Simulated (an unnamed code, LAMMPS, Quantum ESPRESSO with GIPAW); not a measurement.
# NMR parameters of a model of hydrous aluminosilicate glass, Si3Al4Li2H2O14

Aim: build a small model, relax it by DFT, and compute the NMR parameters of every atom, sorted by its surroundings. The system is a hydrous aluminosilicate glass of 25 atoms, Si3Al4Li2H2O14.

### 1. Making the glass

A glass has no crystal structure to start from, so one is made by melting and cooling.

3 SiO2, 2 Al2O3 and 2 Li2O are placed at random in a cube, melted at 3500 K and cooled at 100 K/ps under a pair potential with partial charges, then annealed from 600 K and put through a short minimisation. The parameters are a working set for making starting structures, not a validated force field for this composition.

The input, glass.data:

```
glass

25 atoms
4 atom types

0 6.6869 xlo xhi
0 6.6869 ylo yhi
0 6.6869 zlo zhi

Masses

1 28.085 # Si
2 26.982 # Al
3 6.940 # Li
4 15.999 # O

Atoms # charge

1 1 2.4000 1.8954 1.1645 4.4509
2 1 2.4000 5.1531 6.1575 2.0162
3 1 2.4000 2.4428 2.7911 5.8540
4 2 1.8000 6.5257 4.2096 1.4858
5 2 1.8000 3.3718 6.2806 4.9461
6 2 1.8000 4.5949 4.8515 5.0105
7 2 1.8000 0.8988 6.2895 4.1751
8 3 0.6000 5.1076 0.7382 6.5564
9 3 0.6000 6.4251 4.9687 6.5544
10 3 0.6000 1.6777 6.1227 1.3094
11 3 0.6000 6.1909 1.2867 4.2250
12 4 -1.2000 1.2065 3.6020 4.5390
13 4 -1.2000 1.4576 4.1296 6.6805
14 4 -1.2000 6.5711 2.3103 6.4723
15 4 -1.2000 0.3344 1.7392 1.9951
16 4 -1.2000 0.1256 4.6575 3.5900
17 4 -1.2000 3.2645 3.6459 1.0873
18 4 -1.2000 4.9527 2.9647 1.6875
19 4 -1.2000 3.9964 2.4246 3.1854
20 4 -1.2000 2.9465 5.2973 0.1282
21 4 -1.2000 2.3581 1.2711 2.7188
22 4 -1.2000 6.5938 0.0243 5.9619
23 4 -1.2000 1.9859 1.3072 0.9321
24 4 -1.2000 3.5346 5.3302 2.7901
25 4 -1.2000 4.9501 3.0549 6.2573
```

The input, in.glass:

```
units metal
atom_style charge
boundary p p p
read_data glass.data
pair_style hybrid/overlay coul/dsf 0.25 8.0 pedone 5.5
pair_coeff * * coul/dsf
pair_coeff 1 1 pedone 0 1 1 20 # Si-Si
pair_coeff 1 2 pedone 0 1 1 20 # Si-Al
pair_coeff 1 3 pedone 0 1 1 20 # Si-Li
pair_coeff 1 4 pedone 0.340554 2.0067 2.1 1 # Si-O
pair_coeff 2 2 pedone 0 1 1 20 # Al-Al
pair_coeff 2 3 pedone 0 1 1 20 # Al-Li
pair_coeff 2 4 pedone 0.361581 1.900442 2.164818 0.9 # Al-O
pair_coeff 3 3 pedone 0 1 1 20 # Li-Li
pair_coeff 3 4 pedone 0.001114 3.429506 2.68136 1 # Li-O
pair_coeff 4 4 pedone 0.042395 1.379316 3.618701 22 # O-O
neigh_modify every 1 delay 0 check yes one 4000
minimize 1e-6 1e-6 300 3000
reset_timestep 0
timestep 0.001
velocity all create 3500 6247 mom yes rot yes
thermo_style custom step temp pe press vol density
thermo 5000
fix 1 all nvt temp 3500 3500 0.1
run 20000
unfix 1
timestep 0.002
thermo 1333
dump 1 all custom 3200 quench.dump id type xs ys zs
dump_modify 1 sort id
fix 2 all nvt temp 3500 300 0.1
run 16000
unfix 2
undump 1
thermo 2500
fix 3 all npt temp 600 300 0.1 iso 1.0 1.0 1.0
run 15000
unfix 3
fix 4 all box/relax iso 0.0
minimize 1e-10 1e-8 2000 20000
write_dump all custom final.dump id type xs ys zs modify sort id
```

Launch:

```sh
$ lmp -in in.glass -log none -nocite
```

Numbers of over 12 decimals in the logs are rounded to 6 here.

The program printed:

```text
LAMMPS
  orthogonal box = (0 0 0) to (6.6869 6.6869 6.6869)
  25 atoms
   Step          Temp          E_pair         E_mol          TotEng         Press
         0   0             -107.74919      0             -107.74919      359160.8
        53   0             -313.72062      0             -313.72062      20472.47
Minimization stats:
  Stopping criterion = linesearch alpha is zero
  Energy initial, next-to-last, final =
     -107.749187880171  -313.720620396914  -313.720620396914
   Step          Temp          PotEng         Press          Volume        Density
         0   3500          -313.72062      59259.68       299.00227      2.465404
      5000   3304.4443     -302.42827      93296.843      299.00227      2.465404
     10000   3584.2686     -307.13855      67889.815      299.00227      2.465404
     15000   3697.7914     -307.93903      59251.414      299.00227      2.465404
     20000   3585.6278     -307.46299      145860.96      299.00227      2.465404
   Step          Temp          PotEng         Press          Volume        Density
     20000   3585.6278     -307.46299      145860.96      299.00227      2.465404
     21328   2632.9785     -301.25491      32905.436      299.00227      2.465404
     22661   3679.8182     -307.16647      139612.2       299.00227      2.465404
     23994   2390.0245     -310.63942      27320.722      299.00227      2.465404
     25327   2820.2343     -311.05357      48232.949      299.00227      2.465404
     26660   2450.0953     -311.68919      41404.434      299.00227      2.465404
     27993   2330.0837     -312.1251       74149.518      299.00227      2.465404
     29326   1322.2058     -311.0792       23763.203      299.00227      2.465404
     30659   1243.2864     -314.6592       43558.819      299.00227      2.465404
     31992   1485.1045     -315.68145      15557.097      299.00227      2.465404
     33325   950.22056     -316.53719      42375.066      299.00227      2.465404
     34658   557.67378     -317.10386      42295.156      299.00227      2.465404
     35991   268.83671     -318.35873      1617.4993      299.00227      2.465404
     36000   270.73048     -318.40882      31518.052      299.00227      2.465404
   Step          Temp          PotEng         Press          Volume        Density
     36000   270.73048     -318.40882      31518.052      299.00227      2.465404
     37500   500.62089     -317.60509      63699.083      296.18226      2.4888775
     40000   583.28201     -317.48974     -14334.904      326.45689      2.2580665
     42500   557.7784      -317.29463      5580.6047      309.25854      2.3836412
     45000   485.15349     -317.85377     -10860.462      311.77439      2.3644065
     47500   262.2894      -317.99953      5117.7287      297.76213      2.4756721
     50000   315.65541     -317.92533     -8433.6718      314.82654      2.3414842
     51000   322.99118     -317.78418     -10209.451      320.80265      2.2978656
WARNING: Energy due to 1 extra global DOFs will be included in minimizer energies
   Step          Temp          PotEng         Press          Volume        Density
     51000   322.99118     -317.78418     -10209.451      320.80265      2.2978656
     51157   322.99118     -318.98381      3566.9373      309.58069      2.3811607
Minimization stats:
  Stopping criterion = energy tolerance
  Energy initial, next-to-last, final =
     -317.784184647569  -318.983806027698  -318.983806045928
```

After the quench: 2 Li replaced by H on a nearby anion, under-bonded ones first and one H each.

### 2. Relaxation by DFT

Shieldings move by ppm for hundredths of an ångström, so the atoms must first be relaxed by DFT. Cell and atoms are free. D3 dispersion is added for the weak contacts.

This step: DFT, PBE-D3(BJ), plane waves, PAW, scalar-relativistic, relaxation; PAW set soft_1 (unnamed code).

The input, input.yaml:

```yaml
crystal:
  lattice:
    - [6.7648466477, 0.0, 0.0]
    - [0.0, 6.7648466477, 0.0]
    - [0.0, 0.0, 6.7648466477]
  atoms:
    - { symbol: Si, position: [0.463227, 0.804135, 0.026428] }
    - { symbol: Si, position: [0.203143, 0.686259, 0.380065] }
    - { symbol: Si, position: [0.950204, 0.471441, 0.086991] }
    - { symbol: Al, position: [0.469419, 0.478996, 0.684553] }
    - { symbol: Al, position: [0.224264, 0.102203, 0.239556] }
    - { symbol: Al, position: [0.560743, 0.432434, 0.292003] }
    - { symbol: Al, position: [0.675381, 0.177779, 0.925147] }
    - { symbol: Li, position: [0.153645, 0.187678, 0.850632] }
    - { symbol: Li, position: [0.425966, 0.061678, 0.564494] }
    - { symbol: H, position: [0.960701, 0.505774, 0.765613] }
    - { symbol: H, position: [0.913619, 0.026621, 0.827219] }
    - { symbol: O, position: [0.414456, 0.652769, 0.221151] }
    - { symbol: O, position: [0.463488, 0.24631, 0.79259] }
    - { symbol: O, position: [0.661748, 0.487001, 0.513083] }
    - { symbol: O, position: [0.877262, 0.158776, 0.780319] }
    - { symbol: O, position: [0.270121, 0.943233, 0.03557] }
    - { symbol: O, position: [0.484848, 0.668451, 0.845535] }
    - { symbol: O, position: [0.720827, 0.392007, 0.093418] }
    - { symbol: O, position: [0.211214, 0.913452, 0.42494] }
    - { symbol: O, position: [0.07283, 0.277738, 0.145274] }
    - { symbol: O, position: [0.431866, 0.221853, 0.31203] }
    - { symbol: O, position: [0.012573, 0.625165, 0.260541] }
    - { symbol: O, position: [0.260706, 0.531351, 0.538539] }
    - { symbol: O, position: [0.99222, 0.574753, 0.889042] }
    - { symbol: O, position: [0.648136, 0.947674, 0.04162] }
  symmetry: { detect: false }
kpoints:
  mp_grid: { grid: [2, 2, 2] }
scf:
  occupations: { method: fermi_dirac, width: 0.05 }
hamiltonian:
  xc: pbe
  dispersion: d3bj
  pseudopotentials: { kind: paw, paw: { folder: soft_1 } }
output:
  forces: true
  stress: true
relax:
  f_tol: 0.04
  max_steps: 150
  escape_saddle: false
  cell: { stress_tol: 0.4, fix: [] }
```

Launch:

```sh
$ dft run input.yaml --threads 4 --pin off --max-ram 14336MiB --backend cpu --events-out ev --progress --plain --runs-dir out
```

The program printed:

```text
Engine: dft, aarch64-unknown-linux-gnu
Pseudopotentials: kind: paw
Pseudopotential: Si, paw, valence charge 4, recommended cutoff 420 eV (normal), soft_1/Si.paw
Pseudopotential: Al, paw, valence charge 3, recommended cutoff 420 eV (normal), soft_1/Al.paw
Pseudopotential: Li, paw, valence charge 3, recommended cutoff 420 eV (normal), soft_1/Li.paw
Pseudopotential: H, paw, valence charge 1, recommended cutoff 420 eV (normal), soft_1/H.paw
Pseudopotential: O, paw, valence charge 6, recommended cutoff 420 eV (normal), soft_1/O.paw
Functional definition: PBE
  parameter kappa = 0.804
  parameter beta = 0.066725
  exchange = pbe_x(kappa = kappa, mu = beta*pi^2/3)
  correlation = pbe_c(beta = beta)
Crystal: 25 atoms, lattice volume = 309.581 Å³
Basis set: ecut = 420 eV, 6031 PW (Γ), exchange–correlation on 96×96×96 points (8 copies of the dense FFT grid, shifted against one another)
Bands: 83, of which v1, the nominal top of the filled ones, is band 58 counted from 1 (57 counted from 0)
Symmetry: 1 space group operations
k-points: 8
Non-local potential: Si, projectors of the file, l = 0: 2, l = 1: 2, l = 2: 1
Non-local potential: Al, projectors of the file, l = 0: 2, l = 1: 2, l = 2: 1
Non-local potential: Li, projectors of the file, l = 0: 3, l = 1: 2, l = 2: 1
Non-local potential: H, projectors of the file, l = 0: 2, l = 1: 1
Non-local potential: O, projectors of the file, l = 0: 2, l = 1: 2, l = 2: 1
PAW form: soft (Blöchl's): semilocal exchange-correlation on the pseudo side does not see the compensation charge
PAW one-centre angular grid: Si, 110 points (default); XC on 64 Gauss nodes
PAW one-centre angular grid: Al, 110 points (default); XC on 64 Gauss nodes
PAW one-centre angular grid: Li, 110 points (default); XC on 96 Gauss nodes
PAW one-centre angular grid: H, 110 points (default); XC on 64 Gauss nodes
PAW one-centre angular grid: O, 110 points (default); XC on 64 Gauss nodes
Initial density: superposition of atomic densities (chi_scale 0.1, normalization cell, long waves kept (reshape's long-wave potential 0.24 eV rms))
Initial wavefunctions: pseudopotential atomic-orbital guess
Functional: x = pbe(κ = 0.804, μ = 0.219515), c = pbe(β = 0.066725)
SCF iter   1: F=—  HF=-12485.397960 eV  |F-HF|=—  |Δ(HF+E_count)|=         —  Δρ=1.25e-1  dr2=4.87e1  ethr=3.10e-3  ⟨swp⟩=6.0  Hψ=2991  notcnv=0  defer=51
preconditioner: auto → Resta (q_TF=auto, 2.317 Å⁻¹)  ε∞=2.7  [insulator: Δε(μ)=5.953 eV  Ē_g=17.353 eV  σ=0.050 eV  W_gap=1.00  n_scr=80 (ndim 8)  ℏωp=22.3 eV  f_vac=0.070  D(μ)=0.00/eV (n_scr^D=0)  ε∞_Penn≈2.7]
SCF iter   2: F=—  HF=-12472.067406 eV  |F-HF|=—  |Δ(HF+E_count)|=    1.33e1  Δρ=4.51e-2  dr2=3.70e0  ethr=3.10e-3  ⟨swp⟩=3.4  Hψ=1499  notcnv=0  defer=157
SCF iter   3: F=—  HF=-12471.430899 eV  |F-HF|=—  |Δ(HF+E_count)|=   6.37e-1  Δρ=2.15e-2  dr2=1.21e0  ethr=3.10e-3  ⟨swp⟩=2.1  Hψ=813  notcnv=0  defer=156
SCF iter   4: F=—  HF=-12471.328955 eV  |F-HF|=—  |Δ(HF+E_count)|=   1.02e-1  Δρ=5.94e-3  dr2=8.58e-2  ethr=1.05e-3  ⟨swp⟩=3.8  Hψ=960  notcnv=0  defer=156
SCF iter   5: F=—  HF=-12471.322739 eV  |F-HF|=—  |Δ(HF+E_count)|=   6.22e-3  Δρ=2.04e-3  dr2=1.16e-2  ethr=7.39e-5  ⟨swp⟩=2.8  Hψ=1176  notcnv=0  defer=151
SCF iter   6: F=—  HF=-12471.330886 eV  |F-HF|=—  |Δ(HF+E_count)|=   8.15e-3  Δρ=7.82e-4  dr2=1.75e-3  ethr=9.97e-6  ⟨swp⟩=2.0  Hψ=906  notcnv=0  defer=151
SCF iter   7: F=—  HF=-12471.331635 eV  |F-HF|=—  |Δ(HF+E_count)|=   7.49e-4  Δρ=3.68e-4  dr2=3.64e-4  ethr=1.51e-6  ⟨swp⟩=2.0  Hψ=907  notcnv=0  defer=151
SCF iter   8: F=—  HF=-12471.331697 eV  |F-HF|=—  |Δ(HF+E_count)|=   6.26e-5  Δρ=8.53e-5  dr2=2.54e-5  ethr=3.14e-7  ⟨swp⟩=2.0  Hψ=881  notcnv=0  defer=151
SCF iter   9: F=—  HF=-12471.331781 eV  |F-HF|=—  |Δ(HF+E_count)|=   8.36e-5  Δρ=5.46e-5  dr2=7.40e-6  ethr=2.19e-8  ⟨swp⟩=2.5  Hψ=975  notcnv=0  defer=151
[...]
SCF converged after 4 iterations
Free energy (F): -12473.204727 eV
Harris-Foulkes:  -12473.204727 eV  (|F-HF|=2.12e-9)
Internal energy: -12473.204727 eV  (E = F + TS)
E sigma→0 (E₀):  -12473.204727 eV
Fermi energy:    4.378425 eV
--- Per-component energies (eV) ---
  E_band       = -660.967312
  E_kinetic    = 2689.372431
  E_local      = -7766.646097  (includes V_loc(G=0)·N_el)
  E_nonlocal   = 801.318078
  E_hartree    = 2945.159162
  E_xc         = -1370.110661
  E_vxc        = -1600.291586  (∫ρ·V_xc dr)
  E_paw        = -5750.512263  (= ΣΔE_a)
  E_vpaw       = -675.053013  (= ΣTr[D̂ρ^β])
  E_aug_tail   = 0.009881  (compensation charges beyond the density's cutoff)
  E_ewald      = -4018.423512
  E_disp       = -3.371746  (pairwise vdW)
  E_smearing   = -0.000000  (= −TS)
  E_closure    = -0.000000  (closes the sum)
  Σ components = -12473.204727   (vs F -12473.204727, Δ=0.00e0)
--- Forces (eV/Å), atoms counted from 1 ---
  atom   1  Si     0.00585388     0.00026506    -0.03682230
  atom   2  Si     0.01467282    -0.00937063     0.01625701
  atom   3  Si     0.03397340    -0.03320528     0.00255344
  atom   4  Al     0.00144262     0.03206003     0.00419053
  atom   5  Al     0.01682115     0.02907066    -0.00558918
  atom   6  Al    -0.00282247     0.00702123     0.02670973
  atom   7  Al    -0.00586545    -0.01522443    -0.00636895
  atom   8  Li    -0.02142784     0.00412264    -0.00510441
  atom   9  Li    -0.00847448     0.00778118     0.01689458
  atom  10  H      0.00597957     0.01058265    -0.01734423
  atom  11  H     -0.00146180     0.00453880     0.00010134
  atom  12  O     -0.01609052     0.00772934    -0.00677610
  atom  13  O      0.00450513    -0.00754538     0.01477945
  atom  14  O     -0.01024083     0.00209874    -0.00059918
[...]
atom  21  O      0.00990031    -0.00277938    -0.02423225
  atom  22  O      0.00120338     0.01540673     0.00320091
  atom  23  O     -0.01645862     0.00195041    -0.01207631
  atom  24  O     -0.01565910    -0.00941513    -0.00201060
  atom  25  O     -0.00063334    -0.00448590    -0.01376541
  max |Σ_I F_I| component: 1.62e-5 eV/Å
--- Stress (GPa, compression-positive) ---
        0.037863      -0.002777      -0.005608
       -0.002781      -0.096031       0.001851
       -0.005607       0.001850      -0.026499
  P = ⅓ Tr σ = -0.0282 GPa (-0.282 kbar)
--- Relaxed structure (16 steps of the walk, 15 accepted, 2 SCFs on fresh bases) ---
  F+E_penalty+E_count = -12473.20472692 eV   max|allowed force component| = 3.682e-2 eV/Å   (the final SCF, on the basis selected at the relaxed cell)
  cell:  # Å, volume = 308.5133 Å³
    - [6.917948, 0.110958, -0.323619]
    - [0.110958, 6.557361, 0.214201]
    - [-0.323619, 0.214201, 6.825244]
  atoms:
    - { symbol: Si, position: [0.449278, 0.808111, 0.027485] }
    - { symbol: Si, position: [0.211037, 0.686921, 0.359227] }
    - { symbol: Si, position: [0.952295, 0.493718, 0.065570] }
    - { symbol: Al, position: [0.469311, 0.487267, 0.688021] }
    - { symbol: Al, position: [0.258917, 0.114703, 0.228661] }
    - { symbol: Al, position: [0.592565, 0.428734, 0.317766] }
    - { symbol: Al, position: [0.684021, 0.153987, 0.960940] }
    - { symbol: Li, position: [0.150666, 0.180174, 0.841019] }
    - { symbol: Li, position: [0.468125, 0.040273, 0.582888] }
    - { symbol: H, position: [0.845609, 0.561310, 0.728586] }
    - { symbol: H, position: [0.904551, -0.047841, 0.829202] }
    - { symbol: O, position: [0.407240, 0.634561, 0.216311] }
    - { symbol: O, position: [0.474733, 0.240105, 0.806525] }
    - { symbol: O, position: [0.669858, 0.511048, 0.545934] }
    - { symbol: O, position: [0.876652, 0.099925, 0.815914] }
    - { symbol: O, position: [0.259540, 0.959604, 0.023756] }
    - { symbol: O, position: [0.464567, 0.700429, 0.827201] }
    - { symbol: O, position: [0.743518, 0.380964, 0.115708] }
    - { symbol: O, position: [0.224535, 0.922473, 0.420151] }
    - { symbol: O, position: [0.115409, 0.311222, 0.097955] }
    - { symbol: O, position: [0.471304, 0.205013, 0.339348] }
    - { symbol: O, position: [0.00606499, 0.661384, 0.225389] }
    - { symbol: O, position: [0.247678, 0.513445, 0.534639] }
    - { symbol: O, position: [0.930457, 0.603770, 0.845637] }
    - { symbol: O, position: [0.644677, 0.924229, 0.092522] }
```

It took 58 s on 4 threads of Arm Neoverse V1, shared host; peak memory 0.9 GiB; 3.6 min of CPU time.

The steps of the relaxation:

| step | energy less that of the first step (eV) | largest force component (eV/Å) | pressure (GPa) | volume (Å³) |
| --- | --- | --- | --- | --- |
| 1 | 0.0000 | 3.8141 | 8.27 | 309.58 |
| 2 | -1.0015 | 2.1369 | 4.09 | 316.18 |
| 3 | -1.5562 | 0.6404 | -0.66 | 321.36 |
| 4 | -1.4440 | 4.7261 | 0.34 | 318.55 |
| 5 | -1.6438 | 0.2055 | -0.25 | 319.40 |
| 6 | -1.7160 | 0.2507 | -0.23 | 316.06 |
| 7 | -1.7684 | 0.2040 | -0.14 | 312.74 |
| 8 | -1.8128 | 0.2623 | -0.09 | 308.46 |
| 9 | -1.8261 | 0.1298 | 0.18 | 307.80 |
| 10 | -1.8284 | 0.2842 | 0.08 | 308.11 |
| 11 | -1.8298 | 0.2737 | 0.12 | 308.05 |
| 12 | -1.8287 | 0.2873 | -0.20 | 308.84 |
| 13 | -1.8345 | 0.0459 | 0.00 | 308.27 |
| 14 | -1.8358 | 0.0462 | 0.00 | 307.99 |
| 15 | -1.8380 | 0.0316 | 0.02 | 307.44 |
| 16* | -1.8679 | 0.0316 | 0.16 | 307.44 |
| 17 | -1.8706 | 0.0369 | -0.04 | 308.51 |
| 18* | -1.8729 | 0.0368 | -0.03 | 308.51 |

Relaxation steps marked * repeat the geometry before them on a plane-wave basis chosen anew for their cell, so energy and pressure can jump there. Relaxation step 4 was tried and not accepted.

| cell as run | before | after | change |
| --- | --- | --- | --- |
| a (Å) | 6.765 | 6.926 | +2.4 % |
| b (Å) | 6.765 | 6.562 | -3.0 % |
| c (Å) | 6.765 | 6.836 | +1.1 % |
| α (°) | 90.00 | 86.38 | -4.0 % |
| β (°) | 90.00 | 95.36 | +6.0 % |
| γ (°) | 90.00 | 88.20 | -2.0 % |
| volume (Å³/atom) | 12.38 | 12.34 | -0.3 % |

The atoms that moved most (Å, as changes of fractional coordinates times the final cell):

| atom | dx | dy | dz | length |
| --- | --- | --- | --- | --- |
| H10 | -0.778 | 0.343 | -0.204 | 0.875 |
| O24 | -0.410 | 0.174 | -0.270 | 0.521 |
| O20 | 0.314 | 0.214 | -0.330 | 0.503 |
| H11 | -0.072 | -0.489 | 0.001 | 0.494 |
| O15 | -0.022 | -0.378 | 0.231 | 0.444 |
| O25 | -0.043 | -0.143 | 0.344 | 0.375 |
| Li9 | 0.283 | -0.132 | 0.107 | 0.330 |
| O21 | 0.262 | -0.100 | 0.170 | 0.328 |

The relaxed structure:

```cif
data_structure
_symmetry_space_group_name_H-M 'P 1'
_symmetry_Int_Tables_number 1
_cell_length_a 6.9264
_cell_length_b 6.5618
_cell_length_c 6.8363
_cell_angle_alpha 86.382
_cell_angle_beta 95.361
_cell_angle_gamma 88.202
_cell_volume 308.51
loop_
_atom_site_label
_atom_site_type_symbol
_atom_site_fract_x
_atom_site_fract_y
_atom_site_fract_z
_atom_site_occupancy
Si1 Si 0.44928 0.80811 0.02748 1
Si2 Si 0.21104 0.68692 0.35923 1
Si3 Si 0.95230 0.49372 0.06557 1
Al4 Al 0.46931 0.48727 0.68802 1
Al5 Al 0.25892 0.11470 0.22866 1
Al6 Al 0.59256 0.42873 0.31777 1
Al7 Al 0.68402 0.15399 0.96094 1
Li8 Li 0.15067 0.18017 0.84102 1
Li9 Li 0.46812 0.04027 0.58289 1
H10 H 0.84561 0.56131 0.72859 1
H11 H 0.90455 0.95216 0.82920 1
O12 O 0.40724 0.63456 0.21631 1
O13 O 0.47473 0.24011 0.80652 1
O14 O 0.66986 0.51105 0.54593 1
O15 O 0.87665 0.09993 0.81591 1
O16 O 0.25954 0.95960 0.02376 1
O17 O 0.46457 0.70043 0.82720 1
O18 O 0.74352 0.38096 0.11571 1
O19 O 0.22454 0.92247 0.42015 1
O20 O 0.11541 0.31122 0.09795 1
O21 O 0.47130 0.20501 0.33935 1
O22 O 0.00606 0.66138 0.22539 1
O23 O 0.24768 0.51344 0.53464 1
O24 O 0.93046 0.60377 0.84564 1
O25 O 0.64468 0.92423 0.09252 1
```

(Part 1 of 3 ends here.)

[Banner, clock, file and message-heading lines were taken out of the pw.x and gipaw.x logs.]

[Logs are printed without paths, hosts, clocks, repeated set-up lines and the standing remarks that a program may print on its own settings, such as how far it seeks lower states.]

[Hosts, paths, dates, database ids (printed as entryN), source tags and the programs' standing remarks are cut or masked in the printed files.]

[Where a shifted k mesh is named, it is that of the shielding runs; field gradients and relaxations by the unnamed code can have run on the unshifted mesh.]

[This study's Quantum ESPRESSO runs used a patched development version (8.0dev).]
